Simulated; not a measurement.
# Simulated STM of Ag(110)-(1x2)-As, longbridge site, part 2 of 2

Wanted: filled- and empty-state images of Ag(110)-(1x2)-As, longbridge site.

Plane-wave DFT, PBE, built-in PAW (the session's first sound run).

So far. Step 2 (Relaxation): The work function of the upper face is 4.67 eV.

### 3. Images and spectra (continued)

Band density in the ca plane at fractional y = 0.000, with atoms of Ag and As within 0.2 Å of it.

Values in Å⁻³, 12 rows by 16 columns, each cell a mean:
```
0.02 0.05 0.02 0.02 0.06 0.03 0.02 0.15 0.04 0.01 0.00 0.00 0.00 0.00 0.00 0.00
0.01 0.02 0.01 0.01 0.02 0.02 0.02 0.05 0.02 0.00 0.00 0.00 0.00 0.00 0.00 0.00
0.01 0.01 0.02 0.02 0.02 0.02 0.02 0.03 0.01 0.00 0.00 0.00 0.00 0.00 0.00 0.00
0.01 0.02 0.02 0.02 0.02 0.02 0.02 0.03 0.01 0.00 0.00 0.00 0.00 0.00 0.00 0.00
0.02 0.02 0.01 0.01 0.02 0.02 0.02 0.07 0.03 0.00 0.00 0.00 0.00 0.00 0.00 0.00
0.03 0.08 0.03 0.02 0.10 0.04 0.02 0.17 0.04 0.01 0.00 0.00 0.00 0.00 0.00 0.00
0.03 0.05 0.02 0.02 0.09 0.03 0.01 0.07 0.03 0.02 0.00 0.00 0.00 0.00 0.00 0.00
0.01 0.02 0.01 0.01 0.02 0.02 0.01 0.03 0.09 0.07 0.01 0.00 0.00 0.00 0.00 0.00
0.01 0.01 0.02 0.01 0.02 0.02 0.02 0.06 0.05 0.10 0.02 0.00 0.00 0.00 0.00 0.00
0.01 0.02 0.02 0.01 0.02 0.02 0.02 0.06 0.08 0.10 0.02 0.00 0.00 0.00 0.00 0.00
0.02 0.02 0.01 0.01 0.02 0.02 0.01 0.02 0.07 0.05 0.01 0.00 0.00 0.00 0.00 0.00
0.03 0.08 0.03 0.02 0.12 0.04 0.02 0.12 0.03 0.01 0.00 0.00 0.00 0.00 0.00 0.00
```
Columns run along c (16.0 Å, from fractional 0.29 to 0.94 of the cell), rows up along a (8.2 Å). Atoms in or near the plane, at fractional coordinates: Ag at (0.35, 0.00), Ag at (0.35, 0.50), Ag at (0.47, 0.01), Ag at (0.47, 0.49), Ag at (0.59, 0.97), Ag at (0.59, 0.53), As at (0.64, 0.25).

By hand: a state at energy E under a flat barrier decays with κ = 0.512 √(barrier in eV) Å⁻¹. For the window at +0.2 V the mean barrier is 4.67 − (+0.10) = 4.57 eV, so κ = 1.10 Å⁻¹ for states at the zone centre; the fit gives 1.28 Å⁻¹. It is larger, as for states with momentum along the surface, which decay faster.

Over the biases and setpoints the corrugation runs from 0.89 to 1.5 Å.

### 4. Varying the input

A run with a changed input: it repeats the earlier run that gave the images with kpoints.mp_grid.grid from [8, 20, 1] to [2, 5, 1]; its output block differs too.

input.yaml

```yaml
crystal:
  lattice:
    - [8.18, 0.0, 0.0]
    - [0.0, 2.8920667351, 0.0]
    - [0.0, 0.0, 24.5352356944]
  atoms:
    - { symbol: Ag, position: [0.0, 0.0, 0.3464405277] }
    - { symbol: Ag, position: [0.5, 0.0, 0.3464405277] }
    - { symbol: Ag, position: [0.25, 0.5, 0.405377535] }
    - { symbol: Ag, position: [0.75, 0.5, 0.405377535] }
    - { symbol: Ag, position: [0.0078942357, 0.0, 0.4669436413] }
    - { symbol: Ag, position: [0.4921057643, 0.0, 0.4669436413] }
    - { symbol: Ag, position: [0.25, 0.5, 0.5339572506] }
    - { symbol: Ag, position: [0.75, 0.5, 0.5226650416] }
    - { symbol: Ag, position: [-0.02862068, 0.0, 0.5884309148] }
    - { symbol: Ag, position: [0.52862068, 0.0, 0.5884309148] }
    - { symbol: As, position: [0.25, 0.0, 0.6384681486] }
kpoints:
  mp_grid: { grid: [2, 5, 1] }
hamiltonian:
  xc: pbe
scf:
  occupations: { method: fermi_dirac, width: 0.05 }
  convergence: { dr2_threshold: 1.0e-09 }
  n_extra_bands: 23
efield:
  axis: 3
  dipole_correction: true
  ramp_position: 0.97
  ramp_width: 0.06
output:
  band_densities: [{ e_range: [-0.7, 0] }, { e_range: [0, 0.7] }]
  write_potential: true
  write_density: true
  volumetric_format: npy
```

On the command line:

```
> dft run input.yaml --threads 4 --pin off --max-ram 6144MiB --backend cpu --events-out ev --progress --plain --runs-dir out
```

Elapsed: 15 s, on 4 threads of Arm Neoverse V2, shared host; peak memory 1.7 GiB; 59 s of CPU time.

| quantity | this run | earlier run | difference |
| --- | --- | --- | --- |
| work function, upper face (eV) | 4.623 | 4.669 | -0.046 |
| work function, lower face (eV) | 4.098 | 4.127 | -0.029 |
| dipole along the normal (e·Å) | -0.06873 | -0.07090 | 0.0022 |
| decay constant at -0.7 V (Å⁻¹) | 1.278 | 1.281 | -0.0033 |
| decay constant at +0.7 V (Å⁻¹) | 1.136 | 1.194 | -0.057 |

What moves beyond 0.01 in its unit (for the dipole 0.5 % and 5e-5 e·Å): dipole along the normal (+0.00217 e·Å), decay constant at +0.7 V (-0.0571 Å⁻¹), work function, upper face (-0.0455 eV) and work function, lower face (-0.0289 eV).

The change shows in the results, which are not taken further.

### 5. A changed input: efield.ramp_width = 0.15 and efield.amplitude = 0.02

Another changed input: it repeats the earlier run that gave the images with efield.ramp_width from 0.06 to 0.15 and efield.amplitude to 0.02; its output block differs too.

Changes to input.yaml since step 4:

```diff
@@ -18,3 +18,3 @@
 kpoints:
-  mp_grid: { grid: [2, 5, 1] }
+  mp_grid: { grid: [8, 20, 1] }
 hamiltonian:
@@ -29,3 +29,4 @@
   ramp_position: 0.97
-  ramp_width: 0.06
+  ramp_width: 0.15
+  amplitude: 0.02
 output:
```

Elapsed: 2.5 min, on 4 threads; peak memory 4.3 GiB.

This step gave:

```yaml
energy_at_zero_smearing: -80759.1209 eV
dipole_along_the_normal: -0.04625 e·Å
decay_constant_at_minus_0p7_v: 1.289 Å⁻¹
decay_constant_at_plus_0p7_v: 1.203 Å⁻¹
```

| quantity | this run | earlier run | difference |
| --- | --- | --- | --- |
| dipole along the normal (e·Å) | -0.04625 | -0.07090 | 0.025 |
| decay constant at -0.7 V (Å⁻¹) | 1.289 | 1.281 | 0.0081 |
| decay constant at +0.7 V (Å⁻¹) | 1.203 | 1.194 | 0.0090 |

The applied field differs between the two, so the dipoles differ in any case.

### 6. Results

| Property | Result |
| --- | --- |
| work function | 4.67 eV |
| filled states, sample bias -0.2 V, setpoint the mean density at 2.5 Å | corrugation 1.4 Å, highest over As |
| filled states, sample bias -0.2 V, setpoint the mean density at 4 Å | corrugation 1.1 Å, highest over As |
| filled states, sample bias -0.7 V, setpoint the mean density at 4 Å | corrugation 1.3 Å, highest over As |
| filled states, sample bias -1.5 V, setpoint the mean density at 4 Å | corrugation 1.2 Å, highest over As |
| empty states, sample bias +0.2 V, setpoint the mean density at 4 Å | corrugation 1.5 Å, highest over As |
| empty states, sample bias +0.7 V, setpoint the mean density at 4 Å | corrugation 1.2 Å, highest over As |
| empty states, sample bias +1.5 V, setpoint the mean density at 2.5 Å | corrugation 1.2 Å, highest over As |
| empty states, sample bias +1.5 V, setpoint the mean density at 4 Å | corrugation 0.89 Å, highest over As |

In words: The bright spots lie over As in the filled states and over As in the empty states, with corrugations from 0.89 to 1.5 Å. Between 3 and 5 Å the density falls as exp(−2κz) with κ from 1.11 to 1.30 Å⁻¹, so the current drops by a factor of 9.2 to 13 per ångström. The Tersoff-Hamann model takes an s-wave tip and leaves out forces between tip and sample. Images nearer than 3 Å are at the edge of what it can describe. The in-plane cell was held at the value typed in, not relaxed. Spin-orbit coupling is left out, which matters for the bands of elements this heavy.

[Logs are printed without paths, hosts, clocks, repeated set-up lines and the standing remarks that a program may print on its own settings, such as how far it seeks lower states.]

[Hosts, paths, dates, database ids (printed as entryN), source tags and the programs' standing remarks are cut or masked in the printed files.]
